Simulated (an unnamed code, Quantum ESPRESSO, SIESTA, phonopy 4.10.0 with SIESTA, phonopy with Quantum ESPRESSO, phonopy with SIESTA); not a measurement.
# RbH3Pb (Pm-3m): what a setting does to phonons from forces, part 2 of 3

Which setting is enough for the force constants of RbH3Pb (Pm-3m)?

Quantum ESPRESSO 7.5; DFT PBEsol, plane waves, GBRV ultrasoft pseudopotentials (first level; the others are named where they enter).

So far, highest optical zone-centre mode (no LO-TO term) (cm⁻¹): step 5 (force constants by phonopy, Quantum ESPRESSO PBEsol (own …) 379.

The structure was built from a prototype and need not be the compound's stable phase.

## (7) Force constants by phonopy, k mesh 8×8×8

Level of this step: DFT PBEsol, numerical atomic orbitals (SZP), PseudoDojo norm-conserving pseudopotentials converted to PSML (phonopy 4.10.0 with SIESTA).

phonons.py

```python
import numpy as np
import phonopy

ph = phonopy.load('phonopy_disp.yaml', produce_fc=False, is_nac=False)
f = np.load('forces.npy')
ph.forces = f - f.mean(axis=1, keepdims=True)
ph.produce_force_constants()
ph.symmetrize_force_constants()
ph.run_qpoints([[0, 0, 0]])
print('THz', np.round(ph.qpoints.frequencies[0], 3))
ph.set_irreps([0, 0, 0], degeneracy_tolerance=0.05)
ph.show_irreps()
```

The run is started by

```
> python phonons.py
```

The log of the run:

```text
THz [-25.34  -25.34  -25.34   -0.      0.      0.      2.194   2.194   2.194
  12.729  12.729  12.729  14.564  14.564  14.564]

-------------------------------
  Irreducible representations
-------------------------------
q-point: [0. 0. 0.]
Point group: m-3m
Point group at q-point: m-3m

Original rotation matrices:

     1         2         3         4         5         6
 --------  --------  --------  --------  --------  --------
  1  0  0  -1  0  0   0 -1  0   0  1  0  -1  0  0   1  0  0
  0  1  0   0 -1  0   1  0  0  -1  0  0   0 -1  0   0  1  0
  0  0  1   0  0 -1   0  0  1   0  0 -1   0  0  1   0  0 -1

     7         8         9        10        11        12
 --------  --------  --------  --------  --------  --------
[...]
13        14        15        16        17        18
 --------  --------  --------  --------  --------  --------
[...]
37        38        39        40        41        42
[...]
43        44        45        46        47        48
[...]
Transformation matrix:

 1.000  0.000  0.000
[...]
C2        sgd       C3        S6        C4        S4
[...]
C3        S6        C2        sgd       C3        S6
[...]
C4        S4        C3        S6        C4        S4
[...]
C3        S6        C2        sgd       C3        S6
 --------  --------  --------  --------  --------  --------
[...]
C2        sgd       C3        S6        C4        S4
 --------  --------  --------  --------  --------  --------
[...]
0  0 -1   0  0  1   0  0 -1   0  0  1   0  0 -1   0  0  1
  0 -1  0   0  1  0  -1  0  0   1  0  0   0  1  0   0 -1  0

Character table:

  1 ( -25.340): T1u
    ( 3,   0.0) ( 3, 180.0) ( 1,   0.0) ( 1, 180.0) ( 1, 180.0) ( 1,   0.0)
    ( 1,   0.0) ( 1, 180.0) ( 1, 180.0) ( 1,   0.0) ( 1, 180.0) ( 1,   0.0)
    ( 1, 180.0) ( 1,   0.0) ( 1, 180.0) ( 1,   0.0) ( 0,   0.0) ( 0,   0.0)
[...]
4 (  -0.000): T1u
[...]
7 (   2.194): T1u
[...]
10 (  12.729): T2u
[...]
13 (  14.564): T1u
[...]
( 0,   0.0) ( 0,   0.0) ( 1, 180.0) ( 1,   0.0) ( 0,   0.0) ( 0,   0.0)
    ( 1, 180.0) ( 1,   0.0) ( 0,   0.0) ( 0,   0.0) ( 1,   0.0) ( 1, 180.0)
```

The highest optical mode goes from 379 cm⁻¹ in the first run to 486 cm⁻¹ in the same cell.

## (8) The two compared: Quantum ESPRESSO PBEsol GBRV ultrasoft 40 (own cell) and SIESTA PBEsol SZP, k 8x8x8

Both runs label their modes, so like is set beside like.

Numbers from this step:

```yaml
root_mean_square_difference: 281.0 cm⁻¹
largest_difference: 451.5 cm⁻¹
```

Optical modes, paired by symmetry label. Frequencies side by side, by row:

| q (reciprocal lattice) | mode | Quantum ESPRESSO PBEsol GBRV ultrasoft 40 (own cell) (cm⁻¹) | SIESTA PBEsol SZP, k 8x8x8 (cm⁻¹) |
| --- | --- | --- | --- |
| 0 0 0 | 1 | -1162 | -845.2 |
| 0 0 0 | 2 | -1162 | -845.2 |
| 0 0 0 | 3 | -1162 | -845.2 |
| 0 0 0 | 4 | -26.94 | 424.6 |
| 0 0 0 | 5 | -26.94 | 424.6 |
| 0 0 0 | 6 | -26.94 | 424.6 |
| 0 0 0 | 10 | 57.38 | 73.17 |
| 0 0 0 | 11 | 57.38 | 73.17 |
| 0 0 0 | 12 | 57.38 | 73.17 |
| 0 0 0 | 13 | 379.3 | 485.8 |
| 0 0 0 | 14 | 379.3 | 485.8 |
| 0 0 0 | 15 | 379.3 | 485.8 |

The largest difference on the solved modes is 451.5 cm⁻¹, 39 % of the first level's largest frequency in size, on a mode that goes from 27i to 425 cm⁻¹.

## (9) Displaced cells, k mesh 2×2×2

forces.py

```python
import os
import numpy as np
from ase.io import read, write
from ase.units import Rydberg
from ase.calculators.siesta import Siesta
from ase.calculators.siesta.parameters import Species
from glob import glob

def calculator(label):
    return Siesta(label='siesta', directory=label, command='mpirun -n 4 siesta < PREFIX.fdf > PREFIX.out', xc='PBEsol', basis_set='SZP',
                  energy_shift=0.002 * Rydberg, mesh_cutoff=800 * Rydberg, spin='non-polarized', pseudo_path=os.path.abspath('pseudo'), symlink_pseudos=True,
                  species=[Species(symbol=e, basis_set='SZP', pseudopotential=e + '.psml') for e in ['Rb', 'Pb', 'H']],
                  fdf_arguments={'kgrid.MonkhorstPack': ['2 0 0 0.0', '0 2 0 0.0', '0 0 2 0.0'], 'SCF.DM.Tolerance': 1e-6, 'MaxSCFIterations': 200, 'SCF.MustConverge': True,
                                 'ElectronicTemperature': '0.01 eV', 'SCF.Mixer.Weight': 0.2, 'SCF.Mixer.History': 8, 'Diag.ParallelOverK': True,
                                 'Grid.CellSampling': ['0.5 0.5 0.0', '0.5 0.0 0.5', '0.0 0.5 0.5']})

forces = []
for name in sorted(glob('POSCAR-*')):
    atoms = read(name, format='vasp')
    atoms.calc = calculator(name.replace('POSCAR', 'disp'))
    forces.append(atoms.get_forces())
    print(name, 'energy', round(atoms.get_potential_energy(), 6), 'eV  largest force', round(float(abs(forces[-1]).max()), 5), 'eV/A', flush=True)
np.save('forces.npy', np.array(forces))
```

POSCAR

```
Rb Pb H 
 1.0000000000000000
     4.5308107000000017    0.0000000000000000    0.0000000000000000
     0.0000000000000000    4.5308107000000017    0.0000000000000000
     0.0000000000000000    0.0000000000000000    4.5308107000000017
 Rb  Pb  H  
   1   1   3
Direct
  0.0000000000000000  0.0000000000000000  0.0000000000000000
  0.5000000000000000  0.5000000000000000  0.5000000000000000
  0.5000000000000000  0.5000000000000000  0.0000000000000000
  0.5000000000000000  0.0000000000000000  0.5000000000000000
  0.0000000000000000  0.5000000000000000  0.5000000000000000
```

displace.py

```python
import phonopy
from phonopy.interface.calculator import read_crystal_structure, write_supercells_with_displacements

cell, info = read_crystal_structure('POSCAR', interface_mode='vasp')
ph = phonopy.Phonopy(cell, supercell_matrix=[1, 1, 1], primitive_matrix='P')
ph.generate_displacements(distance=0.02)
write_supercells_with_displacements('vasp', ph.supercell, ph.supercells_with_displacements)
ph.save('phonopy_disp.yaml')
print(len(ph.supercells_with_displacements), 'displaced supercells of', len(ph.supercell), 'atoms')
```

The run is started by

```
> python displace.py
> python forces.py
```

The log of the run:

```text
POSCAR-001 energy -2691.394867 eV  largest force 0.03837 eV/A
POSCAR-002 energy -2691.395854 eV  largest force 0.14297 eV/A
POSCAR-003 energy -2691.396892 eV  largest force 0.23846 eV/A
```

The largest force components lie between 0.038 and 0.24 eV/Å.

## (10) Force constants by phonopy, k mesh 2×2×2

phonons.py is that of step 7.

The run is started by

```
> python phonons.py
```

The log of the run:

```text
THz [-67.527 -67.527 -67.527 -26.107 -26.107 -26.107 -13.298 -13.298 -13.298
  -0.     -0.     -0.      2.158   2.158   2.158]

-------------------------------
  Irreducible representations
-------------------------------
q-point: [0. 0. 0.]
Point group: m-3m
Point group at q-point: m-3m

Original rotation matrices:

     1         2         3         4         5         6
 --------  --------  --------  --------  --------  --------
  1  0  0  -1  0  0   0 -1  0   0  1  0  -1  0  0   1  0  0
  0  1  0   0 -1  0   1  0  0  -1  0  0   0 -1  0   0  1  0
  0  0  1   0  0 -1   0  0  1   0  0 -1   0  0  1   0  0 -1

     7         8         9        10        11        12
 --------  --------  --------  --------  --------  --------
[...]
13        14        15        16        17        18
 --------  --------  --------  --------  --------  --------
[...]
37        38        39        40        41        42
[...]
43        44        45        46        47        48
[...]
Transformation matrix:

 1.000  0.000  0.000
[...]
C2        sgd       C3        S6        C4        S4
[...]
C3        S6        C2        sgd       C3        S6
[...]
C4        S4        C3        S6        C4        S4
[...]
C3        S6        C2        sgd       C3        S6
 --------  --------  --------  --------  --------  --------
[...]
C2        sgd       C3        S6        C4        S4
 --------  --------  --------  --------  --------  --------
[...]
0  0 -1   0  0  1   0  0 -1   0  0  1   0  0 -1   0  0  1
  0 -1  0   0  1  0  -1  0  0   1  0  0   0  1  0   0 -1  0

Character table:

  1 ( -67.527): T1u
    ( 3,   0.0) ( 3, 180.0) ( 1,   0.0) ( 1, 180.0) ( 1, 180.0) ( 1,   0.0)
    ( 1,   0.0) ( 1, 180.0) ( 1, 180.0) ( 1,   0.0) ( 1, 180.0) ( 1,   0.0)
    ( 1, 180.0) ( 1,   0.0) ( 1, 180.0) ( 1,   0.0) ( 0,   0.0) ( 0,   0.0)
[...]
4 ( -26.107): T2u
[...]
7 ( -13.298): T1u
[...]
10 (  -0.000): T1u
[...]
13 (   2.158): T1u
[...]
( 0,   0.0) ( 0,   0.0) ( 1, 180.0) ( 1,   0.0) ( 0,   0.0) ( 0,   0.0)
    ( 1, 180.0) ( 1,   0.0) ( 0,   0.0) ( 0,   0.0) ( 1,   0.0) ( 1, 180.0)
```

The highest optical mode goes from 379 cm⁻¹ in the first run to 72 cm⁻¹ in the same cell.

## (11) Side by side: Quantum ESPRESSO PBEsol GBRV ultrasoft 40 (own cell) and SIESTA PBEsol SZP, k 2x2x2

Numbers from this step:

| Property | Result |
| --- | --- |
| root-mean-square difference | 749.5 cm⁻¹ |
| largest difference | 1091 cm⁻¹ |

Optical modes, paired by symmetry label. Frequencies side by side, by row:

| q (reciprocal lattice) | mode | Quantum ESPRESSO PBEsol GBRV ultrasoft 40 (own cell) (cm⁻¹) | SIESTA PBEsol SZP, k 2x2x2 (cm⁻¹) |
| --- | --- | --- | --- |
| 0 0 0 | 1 | -1162 | -2252 |
| 0 0 0 | 2 | -1162 | -2252 |
| 0 0 0 | 3 | -1162 | -2252 |
| 0 0 0 | 4 | -26.94 | -870.8 |
| 0 0 0 | 5 | -26.94 | -870.8 |
| 0 0 0 | 6 | -26.94 | -870.8 |
| 0 0 0 | 10 | 57.38 | -443.6 |
| 0 0 0 | 11 | 57.38 | -443.6 |
| 0 0 0 | 12 | 57.38 | -443.6 |
| 0 0 0 | 13 | 379.3 | 71.98 |
| 0 0 0 | 14 | 379.3 | 71.98 |
| 0 0 0 | 15 | 379.3 | 71.98 |

The largest difference on the solved modes is 1090.5 cm⁻¹, 94 % of the first level's largest frequency in size, on a mode that goes from 1162i to 2252i cm⁻¹.

## (12) Forces on displaced atoms, k mesh 3×3×3

forces.py: that of step 9 with these lines changed.

```diff
@@ -12,3 +12,3 @@
                   species=[Species(symbol=e, basis_set='SZP', pseudopotential=e + '.psml') for e in ['Rb', 'Pb', 'H']],
-                  fdf_arguments={'kgrid.MonkhorstPack': ['2 0 0 0.0', '0 2 0 0.0', '0 0 2 0.0'], 'SCF.DM.Tolerance': 1e-6, 'MaxSCFIterations': 200, 'SCF.MustConverge': True,
+                  fdf_arguments={'kgrid.MonkhorstPack': ['3 0 0 0.0', '0 3 0 0.0', '0 0 3 0.0'], 'SCF.DM.Tolerance': 1e-6, 'MaxSCFIterations': 200, 'SCF.MustConverge': True,
                                  'ElectronicTemperature': '0.01 eV', 'SCF.Mixer.Weight': 0.2, 'SCF.Mixer.History': 8, 'Diag.ParallelOverK': True,
```

POSCAR is that of step 9.

displace.py is that of step 9.

The run is started by

```
> python displace.py
> python forces.py
```

The log of the run:

```text
POSCAR-001 energy -2693.047335 eV  largest force 0.02445 eV/A
POSCAR-002 energy -2693.048019 eV  largest force 0.10073 eV/A
POSCAR-003 energy -2693.048486 eV  largest force 0.12083 eV/A
```

The largest force components lie between 0.024 and 0.12 eV/Å.

## (13) Force constants by phonopy, k mesh 3×3×3

phonons.py is that of step 10.

The run is started by

```
> python phonons.py
```

The log of the run:

```text
THz [-46.755 -46.755 -46.755 -15.649 -15.649 -15.649  -0.      0.      0.
   1.699   1.699   1.699   6.218   6.218   6.218]

-------------------------------
  Irreducible representations
-------------------------------
q-point: [0. 0. 0.]
Point group: m-3m
Point group at q-point: m-3m

Original rotation matrices:

     1         2         3         4         5         6
 --------  --------  --------  --------  --------  --------
  1  0  0  -1  0  0   0 -1  0   0  1  0  -1  0  0   1  0  0
  0  1  0   0 -1  0   1  0  0  -1  0  0   0 -1  0   0  1  0
  0  0  1   0  0 -1   0  0  1   0  0 -1   0  0  1   0  0 -1

     7         8         9        10        11        12
 --------  --------  --------  --------  --------  --------
[...]
13        14        15        16        17        18
 --------  --------  --------  --------  --------  --------
[...]
37        38        39        40        41        42
[...]
43        44        45        46        47        48
[...]
Transformation matrix:

 1.000  0.000  0.000
[...]
C2        sgd       C3        S6        C4        S4
[...]
C3        S6        C2        sgd       C3        S6
[...]
C4        S4        C3        S6        C4        S4
[...]
C3        S6        C2        sgd       C3        S6
 --------  --------  --------  --------  --------  --------
[...]
C2        sgd       C3        S6        C4        S4
 --------  --------  --------  --------  --------  --------
[...]
0  0 -1   0  0  1   0  0 -1   0  0  1   0  0 -1   0  0  1
  0 -1  0   0  1  0  -1  0  0   1  0  0   0  1  0   0 -1  0

Character table:

  1 ( -46.755): T1u
    ( 3,   0.0) ( 3, 180.0) ( 1,   0.0) ( 1, 180.0) ( 1, 180.0) ( 1,   0.0)
    ( 1,   0.0) ( 1, 180.0) ( 1, 180.0) ( 1,   0.0) ( 1, 180.0) ( 1,   0.0)
    ( 1, 180.0) ( 1,   0.0) ( 1, 180.0) ( 1,   0.0) ( 0,   0.0) ( 0,   0.0)
[...]
4 ( -15.649): T2u
[...]
7 (  -0.000): T1u
[...]
10 (   1.699): T1u
[...]
13 (   6.218): T1u
[...]
( 0,   0.0) ( 0,   0.0) ( 1, 180.0) ( 1,   0.0) ( 0,   0.0) ( 0,   0.0)
    ( 1, 180.0) ( 1,   0.0) ( 0,   0.0) ( 0,   0.0) ( 1,   0.0) ( 1, 180.0)
```

The highest optical mode goes from 379 cm⁻¹ in the first run to 207 cm⁻¹ in the same cell.

## (14) Side by side: Quantum ESPRESSO PBEsol GBRV ultrasoft 40 (own cell) and SIESTA PBEsol SZP, k 3x3x3

Numbers from this step:

| Property | Result |
| --- | --- |
| root-mean-square difference | 328.9 cm⁻¹ |
| largest difference | 495.1 cm⁻¹ |

Optical modes, paired by symmetry label. Frequencies side by side, by row:

| q (reciprocal lattice) | mode | Quantum ESPRESSO PBEsol GBRV ultrasoft 40 (own cell) (cm⁻¹) | SIESTA PBEsol SZP, k 3x3x3 (cm⁻¹) |
| --- | --- | --- | --- |
| 0 0 0 | 1 | -1162 | -1560 |
| 0 0 0 | 2 | -1162 | -1560 |
| 0 0 0 | 3 | -1162 | -1560 |
| 0 0 0 | 4 | -26.94 | -522 |
| 0 0 0 | 5 | -26.94 | -522 |
| 0 0 0 | 6 | -26.94 | -522 |
| 0 0 0 | 10 | 57.38 | 56.66 |
| 0 0 0 | 11 | 57.38 | 56.66 |
| 0 0 0 | 12 | 57.38 | 56.66 |
| 0 0 0 | 13 | 379.3 | 207.4 |
| 0 0 0 | 14 | 379.3 | 207.4 |
| 0 0 0 | 15 | 379.3 | 207.4 |

The largest difference on the solved modes is 495.1 cm⁻¹, 43 % of the first level's largest frequency in size, on a mode that goes from 27i to 522i cm⁻¹.

## (15) Forces on displaced atoms, k mesh 4×4×4

forces.py: that of step 12 with these lines changed.

```diff
@@ -12,3 +12,3 @@
                   species=[Species(symbol=e, basis_set='SZP', pseudopotential=e + '.psml') for e in ['Rb', 'Pb', 'H']],
-                  fdf_arguments={'kgrid.MonkhorstPack': ['3 0 0 0.0', '0 3 0 0.0', '0 0 3 0.0'], 'SCF.DM.Tolerance': 1e-6, 'MaxSCFIterations': 200, 'SCF.MustConverge': True,
+                  fdf_arguments={'kgrid.MonkhorstPack': ['4 0 0 0.0', '0 4 0 0.0', '0 0 4 0.0'], 'SCF.DM.Tolerance': 1e-6, 'MaxSCFIterations': 200, 'SCF.MustConverge': True,
                                  'ElectronicTemperature': '0.01 eV', 'SCF.Mixer.Weight': 0.2, 'SCF.Mixer.History': 8, 'Diag.ParallelOverK': True,
```

POSCAR is that of step 12.

displace.py is that of step 12.

The run is started by

```
> python displace.py
> python forces.py
```

The log of the run:

```text
POSCAR-001 energy -2693.519122 eV  largest force 0.0238 eV/A
POSCAR-002 energy -2693.519434 eV  largest force 0.06653 eV/A
POSCAR-003 energy -2693.519962 eV  largest force 0.0842 eV/A
```

The largest force components lie between 0.024 and 0.084 eV/Å.

## (16) Force constants by phonopy, k mesh 4×4×4

phonons.py is that of step 13.

The run is started by

```
> python phonons.py
```

The log of the run:

```text
THz [-39.091 -39.091 -39.091  -7.126  -7.126  -7.126  -0.      0.      0.
   2.113   2.113   2.113  10.875  10.875  10.875]

-------------------------------
  Irreducible representations
-------------------------------
q-point: [0. 0. 0.]
Point group: m-3m
Point group at q-point: m-3m

Original rotation matrices:

     1         2         3         4         5         6
 --------  --------  --------  --------  --------  --------
  1  0  0  -1  0  0   0 -1  0   0  1  0  -1  0  0   1  0  0
  0  1  0   0 -1  0   1  0  0  -1  0  0   0 -1  0   0  1  0
  0  0  1   0  0 -1   0  0  1   0  0 -1   0  0  1   0  0 -1

     7         8         9        10        11        12
 --------  --------  --------  --------  --------  --------
[...]
13        14        15        16        17        18
 --------  --------  --------  --------  --------  --------
[...]
37        38        39        40        41        42
[...]
43        44        45        46        47        48
[...]
Transformation matrix:

 1.000  0.000  0.000
[...]
C2        sgd       C3        S6        C4        S4
[...]
C3        S6        C2        sgd       C3        S6
[...]
C4        S4        C3        S6        C4        S4
[...]
C3        S6        C2        sgd       C3        S6
 --------  --------  --------  --------  --------  --------
[...]
C2        sgd       C3        S6        C4        S4
 --------  --------  --------  --------  --------  --------
[...]
0  0 -1   0  0  1   0  0 -1   0  0  1   0  0 -1   0  0  1
  0 -1  0   0  1  0  -1  0  0   1  0  0   0  1  0   0 -1  0

Character table:

  1 ( -39.091): T1u
    ( 3,   0.0) ( 3, 180.0) ( 1,   0.0) ( 1, 180.0) ( 1, 180.0) ( 1,   0.0)
    ( 1,   0.0) ( 1, 180.0) ( 1, 180.0) ( 1,   0.0) ( 1, 180.0) ( 1,   0.0)
    ( 1, 180.0) ( 1,   0.0) ( 1, 180.0) ( 1,   0.0) ( 0,   0.0) ( 0,   0.0)
[...]
4 (  -7.126): T2u
[...]
7 (  -0.000): T1u
[...]
10 (   2.113): T1u
[...]
13 (  10.875): T1u
[...]
( 0,   0.0) ( 0,   0.0) ( 1, 180.0) ( 1,   0.0) ( 0,   0.0) ( 0,   0.0)
    ( 1, 180.0) ( 1,   0.0) ( 0,   0.0) ( 0,   0.0) ( 1,   0.0) ( 1, 180.0)
```

The highest optical mode goes from 379 cm⁻¹ in the first run to 363 cm⁻¹ in the same cell.

## (17) The two compared: Quantum ESPRESSO PBEsol GBRV ultrasoft 40 (own cell) and SIESTA PBEsol SZP, k 4x4x4

Numbers from this step:

```yaml
root_mean_square_difference: 127.5 cm⁻¹
largest_difference: 210.8 cm⁻¹
```

Optical modes, paired by symmetry label. Frequencies side by side, by row:

| q (reciprocal lattice) | mode | Quantum ESPRESSO PBEsol GBRV ultrasoft 40 (own cell) (cm⁻¹) | SIESTA PBEsol SZP, k 4x4x4 (cm⁻¹) |
| --- | --- | --- | --- |
| 0 0 0 | 1 | -1162 | -1304 |
| 0 0 0 | 2 | -1162 | -1304 |
| 0 0 0 | 3 | -1162 | -1304 |
| 0 0 0 | 4 | -26.94 | -237.7 |
| 0 0 0 | 5 | -26.94 | -237.7 |
| 0 0 0 | 6 | -26.94 | -237.7 |
| 0 0 0 | 10 | 57.38 | 70.48 |
| 0 0 0 | 11 | 57.38 | 70.48 |
| 0 0 0 | 12 | 57.38 | 70.48 |
| 0 0 0 | 13 | 379.3 | 362.8 |
| 0 0 0 | 14 | 379.3 | 362.8 |
| 0 0 0 | 15 | 379.3 | 362.8 |

The largest difference on the solved modes is 210.8 cm⁻¹, 18 % of the first level's largest frequency in size, on a mode that goes from 27i to 238i cm⁻¹.

[end of part 2 of 3]

[Host names and launcher messages were left out of these logs when they were recorded.]

[Logs are printed without paths, hosts, clocks, repeated set-up lines and the standing remarks that a program may print on its own settings, such as how far it seeks lower states.]

[Hosts, paths, dates, database ids (printed as entryN), source tags and the programs' standing remarks are cut or masked in the printed files.]
